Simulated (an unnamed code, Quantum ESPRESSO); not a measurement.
# Charging Ba(110), 4 layers, one monolayer of F on longbridge sites, part 2 of 6

Wanted: the capacitance of Ba(110), 4 layers, one monolayer of F on longbridge sites by the effective screening medium.

Quantum ESPRESSO 7.5; plane-wave DFT, PBE, GBRV ultrasoft pseudopotentials; geometry by the unnamed code with PAW datasets.

So far. Step 2 (Relaxation with the unnamed code): The relaxation lowers the energy by 30 meV an atom. Held were the atoms numbered 1 and 2; the forces quoted are those on the free ones.

## Step 3: SCF with pw.x: charge -0.0535 e a cell

ESM with bc3 puts vacuum below and a metal electrode at the cell's upper end, z = c/2, which holds the counter charge and sets the zero of potential. tot_charge counts missing electrons, so a negative value adds electrons. The energies and forces that the log prints for charged cells are not used here.

Level of this step: plane-wave DFT, PBE, GBRV ultrasoft pseudopotentials (Quantum ESPRESSO 7.5).

Contents of q0.in:

```
&control
  prefix = 'q0'
  outdir = './out'
  pseudo_dir = './pseudo'
  calculation = 'scf'
  tprnfor = .true.
/
&system
  ibrav = 0
  nat = 5
  ntyp = 2
  ecutwfc = 40
  ecutrho = 200
  occupations = 'smearing'
  smearing = 'mv'
  degauss = 0.02
  assume_isolated = 'esm'
  esm_bc = 'bc3'
  tot_charge = -0.0535
/
&electrons
  conv_thr = 1e-08
  mixing_beta = 0.4
  electron_maxstep = 120
  mixing_mode = 'local-TF'
/
ATOMIC_SPECIES
  Ba  137.3270  ba_pbe_v1.uspp.F.UPF
  F   18.9984  f_pbe_v1.4.uspp.F.UPF
CELL_PARAMETERS angstrom
  3.54967604160000 -2.51000000000000 0.00000000000000
  3.54967604160000 2.51000000000000 0.00000000000000
  0.00000000000000 0.00000000000000 28.64902812470000
ATOMIC_POSITIONS crystal
  Ba  0.000000000000 0.000000000000 -0.150743771806
  Ba  0.500000000000 0.500000000000 -0.026841626606
  Ba  0.000000000000 0.000000000000 0.099302971563
  Ba  0.500000000000 0.500000000000 0.231859897482
  F   0.000000000000 0.000000000000 0.253783916384
K_POINTS automatic
  8 8 1 0 0 0
```

Started as:

```sh
> OMP_NUM_THREADS=1 mpirun -n 4 pw.x -nk 4 -in q0.in > q0.out
```

The program printed:

```text
Program PWSCF v.7.5 starts
[citation notice left out]

     Parallel version (MPI & OpenMP), running on       4 processor cores
     Number of MPI processes:                 4
     Threads/MPI process:                     1

     MPI processes distributed on     1 nodes
[...]
Current dimensions of program PWSCF are:
     Max number of different atomic species (ntypx) = 10
     Max number of k-points (npk) =  40000
     Max angular momentum in pseudopotentials (lmaxx) =  4
     Message from routine setup:
     using ibrav=0 with symmetry is DISCOURAGED, use correct ibrav instead

     K-points division:     npool     =       4
     Subspace diagonalization in iterative solution of the eigenvalue problem:
     a serial algorithm will be used

     G-vector sticks info
     --------------------
     sticks:   dense  smooth     PW     G-vecs:    dense   smooth      PW
     Sum        1019     809    241               164729   117809   19091

     Using Slab Decomposition

     bravais-lattice index     =            0
     lattice parameter (alat)  =       8.2155  a.u.
     unit-cell volume          =    3445.0770 (a.u.)^3
     number of atoms/cell      =            5
     number of atomic types    =            2
     number of electrons       =        47.05
     number of Kohn-Sham states=           28
     kinetic-energy cutoff     =      40.0000  Ry
     charge density cutoff     =     200.0000  Ry
     scf convergence threshold =      1.0E-08
     mixing beta               =       0.4000
     number of iterations used =            8  local-TF  mixing
     Exchange-correlation=  SLA  PW   PBX  PBC
                           (   1   4   3   4   0   0   0)

     Effective Screening Medium Method
     =================================
     Boundary Conditions: Vacuum-Slab-Metal
     total charge in unit cell        =  -0.0535
     grid points for fit at edges     =        4

     celldm(1)=   8.215485  celldm(2)=   0.000000  celldm(3)=   0.000000
     celldm(4)=   0.000000  celldm(5)=   0.000000  celldm(6)=   0.000000

     crystal axes: (cart. coord. in units of alat)
               a(1) = (   0.816497  -0.577350   0.000000 )
               a(2) = (   0.816497   0.577350   0.000000 )
               a(3) = (   0.000000   0.000000   6.589850 )

     reciprocal axes: (cart. coord. in units 2 pi/alat)
               b(1) = (  0.612372 -0.866025  0.000000 )
               b(2) = (  0.612372  0.866025 -0.000000 )
               b(3) = ( -0.000000  0.000000  0.151749 )

     PseudoPot. # 1 for Ba read from file:
     ./pseudo/ba_pbe_v1.uspp.F.UPF
     Pseudo is Ultrasoft + core correction, Zval = 10.0
     Generated by new atomic code, or converted to UPF format
     Using radial grid of  907 points,  7 beta functions with:
                l(1) =   0
                l(2) =   0
                l(3) =   1
                l(4) =   1
                l(5) =   2
                l(6) =   2
                l(7) =   3
     Q(r) pseudized with  6 coefficients,  rinner =    1.700   1.700   1.700
                                                       1.700   1.700   1.700
                                                       1.700

     PseudoPot. # 2 for F  read from file:
     ./pseudo/f_pbe_v1.4.uspp.F.UPF
     Pseudo is Ultrasoft, Zval =  7.0
     Generated by new atomic code, or converted to UPF format
     Using radial grid of  799 points,  4 beta functions with:
                l(1) =   0
                l(2) =   0
                l(3) =   1
                l(4) =   1
     Q(r) pseudized with  8 coefficients,  rinner =    0.950   0.950   0.950

     atomic species   valence    mass     pseudopotential
     Ba               10.00   137.32700     Ba( 1.00)
     F                 7.00    18.99840     F ( 1.00)

      4 Sym. Ops. (no inversion) found

   Cartesian axes

     site n.     atom                  positions (alat units)
         1        Ba     tau(   1) = (   0.0000000   0.0000000  -0.9933789  )
         2        Ba     tau(   2) = (   0.8164966   0.0000000  -0.1768823  )
         3        Ba     tau(   3) = (   0.0000000   0.0000000   0.6543917  )
         4        Ba     tau(   4) = (   0.8164966   0.0000000   1.5279220  )
         5        F      tau(   5) = (   0.0000000   0.0000000   1.6723980  )

     number of k points=    21  Marzari-Vanderbilt smearing, width (Ry)=  0.0200
                       cart. coord. in units 2pi/alat
        k(    1) = (   0.0000000   0.0000000   0.0000000), wk =   0.0312500
        k(    2) = (   0.0765466   0.1082532   0.0000000), wk =   0.1250000
        k(    3) = (   0.1530931   0.2165064   0.0000000), wk =   0.1250000
        k(    4) = (   0.2296397   0.3247595   0.0000000), wk =   0.1250000
        k(    5) = (  -0.3061862  -0.4330127   0.0000000), wk =   0.0625000
        k(    6) = (   0.1530931   0.0000000   0.0000000), wk =   0.0625000
        k(    7) = (   0.2296397   0.1082532   0.0000000), wk =   0.1250000
        k(    8) = (   0.3061862   0.2165064   0.0000000), wk =   0.1250000
        k(    9) = (  -0.2296397  -0.5412659   0.0000000), wk =   0.1250000
        k(   10) = (  -0.1530931  -0.4330127   0.0000000), wk =   0.1250000
[...]
k(   21) = (  -0.6123724   0.0000000   0.0000000), wk =   0.0312500

     Dense  grid:   164729 G-vectors     FFT dimensions: (  40,  40, 243)

     Smooth grid:   117809 G-vectors     FFT dimensions: (  36,  36, 225)

     Initial potential from superposition of free atoms

     starting charge      46.9400, renormalised to      47.0535

     negative rho (up, down):  3.779E-01 0.000E+00
     Starting wfcs are   56 randomized atomic wfcs

     Self-consistent Calculation

     iteration #  1     ecut=    40.00 Ry     beta= 0.40
     Davidson diagonalization with overlap
     ethr =  1.00E-02,  avg # of iterations =  1.0

     negative rho (up, down):  3.669E-01 0.000E+00

     total energy              =    -329.92498051 Ry
     estimated scf accuracy    <       6.03502171 Ry

     iteration #  2     ecut=    40.00 Ry     beta= 0.40
[...]
negative rho (up, down):  3.546E-01 0.000E+00

[...]
total energy              =    -329.83612126 Ry
     estimated scf accuracy    <       2.14545223 Ry

     iteration #  3     ecut=    40.00 Ry     beta= 0.40
[...]
iteration #  9     ecut=    40.00 Ry     beta= 0.40
[...]
negative rho (up, down):  3.551E-01 0.000E+00

[...]
total energy              =    -329.97779154 Ry
     estimated scf accuracy    <       0.60065628 Ry

     iteration # 10     ecut=    40.00 Ry     beta= 0.40
[...]
negative rho (up, down):  3.554E-01 0.000E+00

[...]
total energy              =    -329.97862192 Ry
     estimated scf accuracy    <       0.47630119 Ry

     iteration # 11     ecut=    40.00 Ry     beta= 0.40
[...]
c_bands:  1 eigenvalues not converged
[...]
negative rho (up, down):  3.532E-01 0.000E+00

[...]
total energy              =    -329.99828099 Ry
     estimated scf accuracy    <       0.52394872 Ry

     iteration # 12     ecut=    40.00 Ry     beta= 0.40
[...]
negative rho (up, down):  3.542E-01 0.000E+00

[...]
total energy              =    -330.02637972 Ry
     estimated scf accuracy    <       0.92110523 Ry

[... 41 further iterations ...]
     iteration # 54     ecut=    40.00 Ry     beta= 0.40
[...]
c_bands:  1 eigenvalues not converged
     c_bands:  1 eigenvalues not converged
[...]
negative rho (up, down):  3.522E-01 0.000E+00

[...]
total energy              =    -329.93825216 Ry
     estimated scf accuracy    <       0.00000038 Ry

     iteration # 55     ecut=    40.00 Ry     beta= 0.40
[...]
c_bands:  1 eigenvalues not converged
[...]
negative rho (up, down):  3.522E-01 0.000E+00

[...]
total energy              =    -329.93804040 Ry
     estimated scf accuracy    <       0.00000017 Ry

     iteration # 56     ecut=    40.00 Ry     beta= 0.40
[...]
c_bands:  1 eigenvalues not converged
     c_bands:  1 eigenvalues not converged
     c_bands:  1 eigenvalues not converged
[...]
negative rho (up, down):  3.522E-01 0.000E+00

[...]
total energy              =    -329.93798026 Ry
     estimated scf accuracy    <       0.00000026 Ry

     iteration # 57     ecut=    40.00 Ry     beta= 0.40
[...]
negative rho (up, down):  3.522E-01 0.000E+00

[...]
total energy              =    -329.93769342 Ry
     estimated scf accuracy    <       0.00000007 Ry

     iteration # 58     ecut=    40.00 Ry     beta= 0.40
[...]
c_bands:  1 eigenvalues not converged
     c_bands:  1 eigenvalues not converged
     c_bands:  1 eigenvalues not converged
[...]
negative rho (up, down):  3.522E-01 0.000E+00

[...]
total energy              =    -329.93771744 Ry
     estimated scf accuracy    <       0.00000006 Ry

     iteration # 59     ecut=    40.00 Ry     beta= 0.40
[...]
negative rho (up, down):  3.522E-01 0.000E+00

[...]
total energy              =    -329.93736950 Ry
     estimated scf accuracy    <       0.00000003 Ry

     iteration # 60     ecut=    40.00 Ry     beta= 0.40
[...]
c_bands:  1 eigenvalues not converged
     c_bands:  1 eigenvalues not converged
     c_bands:  1 eigenvalues not converged
     c_bands:  1 eigenvalues not converged
[...]
negative rho (up, down):  3.522E-01 0.000E+00

[...]
total energy              =    -329.93748563 Ry
     estimated scf accuracy    <       0.00000012 Ry

     iteration # 61     ecut=    40.00 Ry     beta= 0.40
[...]
negative rho (up, down):  3.522E-01 0.000E+00

[...]
total energy              =    -329.93751256 Ry
     estimated scf accuracy    <       0.00000002 Ry

     iteration # 62     ecut=    40.00 Ry     beta= 0.40
[...]
negative rho (up, down):  3.522E-01 0.000E+00

[...]
total energy              =    -329.93752217 Ry
     estimated scf accuracy    <       0.00000001 Ry

     iteration # 63     ecut=    40.00 Ry     beta= 0.40
[...]
negative rho (up, down):  3.522E-01 0.000E+00

[...]
End of self-consistent calculation

          k = 0.0000 0.0000 0.0000 ( 14749 PWs)   bands (ev):

   -29.3561 -29.1964 -28.8504 -28.7798 -24.1707 -14.5135 -14.4894 -14.4676
   -14.3841 -14.1863 -14.1334 -14.0905 -13.8992 -13.8786 -13.8198 -13.8099
   -13.7556  -5.7209  -5.7114  -5.4994  -2.4611  -1.9138  -1.2098  -0.5580
     0.2500   0.4895   0.7945   0.8924

          k = 0.0765 0.1083 0.0000 ( 14740 PWs)   bands (ev):

   -29.3484 -29.1933 -28.8472 -28.7769 -24.1899 -14.5435 -14.4600 -14.4198
   -14.3934 -14.2232 -14.1515 -14.0822 -13.9378 -13.8698 -13.8479 -13.8322
   -13.7748  -5.8290  -5.7477  -5.5032  -2.2529  -1.7205  -1.0207  -0.3716
     0.3660   0.5268   0.8179   0.9888

          k = 0.1531 0.2165 0.0000 ( 14748 PWs)   bands (ev):

   -29.3297 -29.1859 -28.8394 -28.7699 -24.2362 -14.5473 -14.4759 -14.4424
   -14.3343 -14.2595 -14.1659 -14.0740 -14.0330 -13.9376 -13.8799 -13.8465
   -13.7876  -6.0538  -5.8318  -5.5454  -1.7030  -1.2483  -0.6173   0.0251
     0.5178   0.6268   0.7363   0.8619

          k = 0.2296 0.3248 0.0000 ( 14698 PWs)   bands (ev):

   -29.3107 -29.1784 -28.8315 -28.7629 -24.2825 -14.5657 -14.5081 -14.4472
   -14.4261 -14.1763 -14.1543 -14.1289 -14.0932 -13.9723 -13.9047 -13.8447
   -13.7916  -6.2589  -5.9113  -5.6051  -1.0279  -0.8043  -0.4269   0.0839
     0.5465   0.7082   0.8405   0.9804

          k =-0.3062-0.4330 0.0000 ( 14680 PWs)   bands (ev):

   -29.3027 -29.1753 -28.8282 -28.7600 -24.3016 -14.5867 -14.5067 -14.4917
   -14.4223 -14.1942 -14.1702 -14.1388 -14.0794 -13.9549 -13.9205 -13.8449
   -13.7926  -6.3410  -5.9431  -5.6328  -0.6589  -0.6572  -0.4128  -0.0353
     0.5139   0.6429   0.8563   0.8893

          k = 0.1531 0.0000 0.0000 ( 14737 PWs)   bands (ev):

   -29.3498 -29.1911 -28.8450 -28.7745 -24.1725 -14.5130 -14.5051 -14.4563
   -14.4383 -14.2098 -14.1927 -14.0786 -13.9232 -13.8867 -13.8657 -13.8328
   -13.8126  -5.7566  -5.7138  -5.5015  -2.1818  -1.6467  -0.9565  -0.2751
     0.3914   0.5357   0.9744   1.1005

[...]
the Fermi energy is     0.0739 ev

!    total energy              =    -329.93728092 Ry
     estimated scf accuracy    <          9.6E-09 Ry
     smearing contrib. (-TS)   =      -0.00024196 Ry
     internal energy E=F+TS    =    -329.93703895 Ry

     The total energy is F=E-TS. E is the sum of the following terms:
     one-electron contribution =  -16231.98229555 Ry
     hartree contribution      =    8118.81001638 Ry
     xc contribution           =    -119.79619863 Ry
     ewald contribution        =    7903.03143886 Ry

     convergence has been achieved in  63 iterations

     negative rho (up, down):  3.522E-01 0.000E+00

     Forces acting on atoms (cartesian axes, Ry/au):

     atom    1 type  1   force =     0.00000000    0.00000000    0.00205941
     atom    2 type  1   force =     0.00000000    0.00000000   -0.00188561
     atom    3 type  1   force =     0.00000000    0.00000000    0.00025531
     atom    4 type  1   force =     0.00000000    0.00000000   -0.00033219
     atom    5 type  2   force =     0.00000000    0.00000000    0.00037522

     Total force =     0.002848     Total SCF correction =     0.000120

[...]
=------------------------------------------------------------------------------=
   JOB DONE.
=------------------------------------------------------------------------------=
[...]
```

The run finished, but its numbers are not taken as the system's. The fault: added electrons spill across the gap towards the electrode.

## Step 4: Self-consistent run: charge -0.0267 e

The charge is stepped; where the run before has converged, its density is the start.

q1.in is the input of step 3 with these lines changed:

```diff
@@ -1,3 +1,3 @@
 &control
-  prefix = 'q0'
+  prefix = 'q1'
   outdir = './out'
@@ -18,3 +18,3 @@
   esm_bc = 'bc3'
-  tot_charge = -0.0535
+  tot_charge = -0.0267
 /
@@ -25,2 +25,3 @@
   mixing_mode = 'local-TF'
+  startingpot = 'file'
 /
```

Started as:

```sh
> cp -r out/q0.save out/q1.save
> OMP_NUM_THREADS=1 mpirun -n 4 pw.x -nk 4 -in q1.in > q1.out
```

The program printed:

```text
[banner, memory and clock lines left out]
Program PWSCF v.7.5 starts
[...]
Message from routine setup:
[...]
number of electrons       =        47.03
     number of Kohn-Sham states=           28
     kinetic-energy cutoff     =      40.0000  Ry
     charge density cutoff     =     200.0000  Ry
[...]
number of k points=    21  Marzari-Vanderbilt smearing, width (Ry)=  0.0200
[...]
Dense  grid:   164729 G-vectors     FFT dimensions: (  40,  40, 243)
[...]
The initial density is read from file :
[...]
negative rho (up, down):  3.520E-01 0.000E+00
     Starting wfcs are   56 randomized atomic wfcs
[...]
negative rho (up, down):  3.530E-01 0.000E+00
[...]
estimated scf accuracy    <       2.44445364 Ry
[...]
negative rho (up, down):  3.527E-01 0.000E+00
[...]
estimated scf accuracy    <       0.32261139 Ry
[...]
negative rho (up, down):  3.527E-01 0.000E+00
[...]
estimated scf accuracy    <       0.07903241 Ry
[...]
negative rho (up, down):  3.532E-01 0.000E+00
[...]
estimated scf accuracy    <       0.07038611 Ry
[...]
negative rho (up, down):  3.521E-01 0.000E+00
[...]
estimated scf accuracy    <       0.03845026 Ry
[...]
negative rho (up, down):  3.519E-01 0.000E+00
[...]
estimated scf accuracy    <       0.02376382 Ry
[...]
negative rho (up, down):  3.520E-01 0.000E+00
[...]
estimated scf accuracy    <       0.02636121 Ry
[...]
negative rho (up, down):  3.520E-01 0.000E+00
[...]
estimated scf accuracy    <       0.02392893 Ry
[...]
negative rho (up, down):  3.519E-01 0.000E+00
[...]
estimated scf accuracy    <       0.01604680 Ry
[...]
negative rho (up, down):  3.524E-01 0.000E+00
[...]
estimated scf accuracy    <       0.01281208 Ry
[...]
negative rho (up, down):  3.526E-01 0.000E+00
[...]
estimated scf accuracy    <       0.02072532 Ry
[...]
negative rho (up, down):  3.526E-01 0.000E+00
[...]
estimated scf accuracy    <       0.02139243 Ry
[...]
negative rho (up, down):  3.526E-01 0.000E+00
[...]
estimated scf accuracy    <       0.00921684 Ry
[...]
negative rho (up, down):  3.522E-01 0.000E+00
[...]
estimated scf accuracy    <       0.01742456 Ry
[...]
negative rho (up, down):  3.519E-01 0.000E+00
[...]
estimated scf accuracy    <       0.00133303 Ry
[...]
negative rho (up, down):  3.520E-01 0.000E+00
[...]
estimated scf accuracy    <       0.00344037 Ry
[...]
negative rho (up, down):  3.520E-01 0.000E+00
[...]
estimated scf accuracy    <       0.00191404 Ry
[...]
negative rho (up, down):  3.522E-01 0.000E+00
[...]
estimated scf accuracy    <       0.00145814 Ry
[...]
negative rho (up, down):  3.519E-01 0.000E+00
[...]
estimated scf accuracy    <       0.00257223 Ry
[...]
negative rho (up, down):  3.519E-01 0.000E+00
[...]
estimated scf accuracy    <       0.00181580 Ry
[...]
negative rho (up, down):  3.520E-01 0.000E+00
[...]
estimated scf accuracy    <       0.00167154 Ry
[...]
negative rho (up, down):  3.520E-01 0.000E+00
[...]
estimated scf accuracy    <       0.00019762 Ry
[...]
negative rho (up, down):  3.520E-01 0.000E+00
[...]
estimated scf accuracy    <       0.00043229 Ry
[...]
negative rho (up, down):  3.522E-01 0.000E+00
[...]
estimated scf accuracy    <       0.00018133 Ry
[...]
negative rho (up, down):  3.522E-01 0.000E+00
[...]
estimated scf accuracy    <       0.00017748 Ry
[...]
negative rho (up, down):  3.521E-01 0.000E+00
[...]
estimated scf accuracy    <       0.00018806 Ry
[...]
negative rho (up, down):  3.522E-01 0.000E+00
[...]
estimated scf accuracy    <       0.00009502 Ry
[...]
negative rho (up, down):  3.522E-01 0.000E+00
[...]
estimated scf accuracy    <       0.00009411 Ry
[...]
negative rho (up, down):  3.522E-01 0.000E+00
[...]
estimated scf accuracy    <       0.00009066 Ry
[...]
negative rho (up, down):  3.522E-01 0.000E+00
[...]
estimated scf accuracy    <       0.00007613 Ry
[...]
negative rho (up, down):  3.520E-01 0.000E+00
[...]
estimated scf accuracy    <       0.00006115 Ry
[...]
negative rho (up, down):  3.520E-01 0.000E+00
[...]
estimated scf accuracy    <       0.00001003 Ry
[...]
negative rho (up, down):  3.521E-01 0.000E+00
[...]
estimated scf accuracy    <       0.00000688 Ry
[...]
negative rho (up, down):  3.522E-01 0.000E+00
[...]
estimated scf accuracy    <       0.00000367 Ry
[...]
negative rho (up, down):  3.522E-01 0.000E+00
[...]
estimated scf accuracy    <       0.00000212 Ry
[...]
negative rho (up, down):  3.522E-01 0.000E+00
[...]
estimated scf accuracy    <       0.00000177 Ry
[...]
negative rho (up, down):  3.523E-01 0.000E+00
[...]
estimated scf accuracy    <       0.00000037 Ry
[...]
negative rho (up, down):  3.522E-01 0.000E+00
[...]
estimated scf accuracy    <       0.00000037 Ry
[...]
negative rho (up, down):  3.522E-01 0.000E+00
[...]
estimated scf accuracy    <       0.00000004 Ry
[...]
negative rho (up, down):  3.522E-01 0.000E+00
[...]
estimated scf accuracy    <       0.00000013 Ry
[...]
negative rho (up, down):  3.522E-01 0.000E+00
[...]
estimated scf accuracy    <       0.00000006 Ry
[...]
negative rho (up, down):  3.522E-01 0.000E+00
[...]
estimated scf accuracy    <       0.00000027 Ry
[...]
negative rho (up, down):  3.522E-01 0.000E+00
[...]
estimated scf accuracy    <       0.00000004 Ry
[...]
negative rho (up, down):  3.522E-01 0.000E+00
[...]
estimated scf accuracy    <       0.00000003 Ry
[...]
negative rho (up, down):  3.522E-01 0.000E+00
[...]
the Fermi energy is    -0.7623 ev
!    total energy              =    -329.91644794 Ry
     estimated scf accuracy    <          4.1E-09 Ry
     smearing contrib. (-TS)   =      -0.00012068 Ry
     internal energy E=F+TS    =    -329.91632726 Ry
[...]
one-electron contribution =  -16229.03941729 Ry
     hartree contribution      =    8115.88563023 Ry
     xc contribution           =    -119.79397906 Ry
     ewald contribution        =    7903.03143886 Ry
     convergence has been achieved in  45 iterations
     negative rho (up, down):  3.522E-01 0.000E+00
[...]
Total force =     0.003438     Total SCF correction =     0.000172
[...]
```

Numbers from this step:

```
Fermi energy                                                   : -0.7623 eV
vacuum line at the lower end of the cell, over the Fermi level : 2.400 eV
slope of the potential above                                   : -0.2686 eV/Å
vacuum line at the upper end of the cell, over the Fermi level : 0.7634 eV
```

(Continued in part 3 of 6.)

[Logs are printed without paths, hosts, clocks, repeated set-up lines and the standing remarks that a program may print on its own settings, such as how far it seeks lower states.]

[Hosts, paths, dates, database ids (printed as entryN), source tags and the programs' standing remarks are cut or masked in the printed files.]

[Maps of the electrostatic potential energy from the unnamed code leave out the sawtooth potential of an applied field or a dipole correction, so their vacuum need not be flat; planar profiles and work functions include it.]
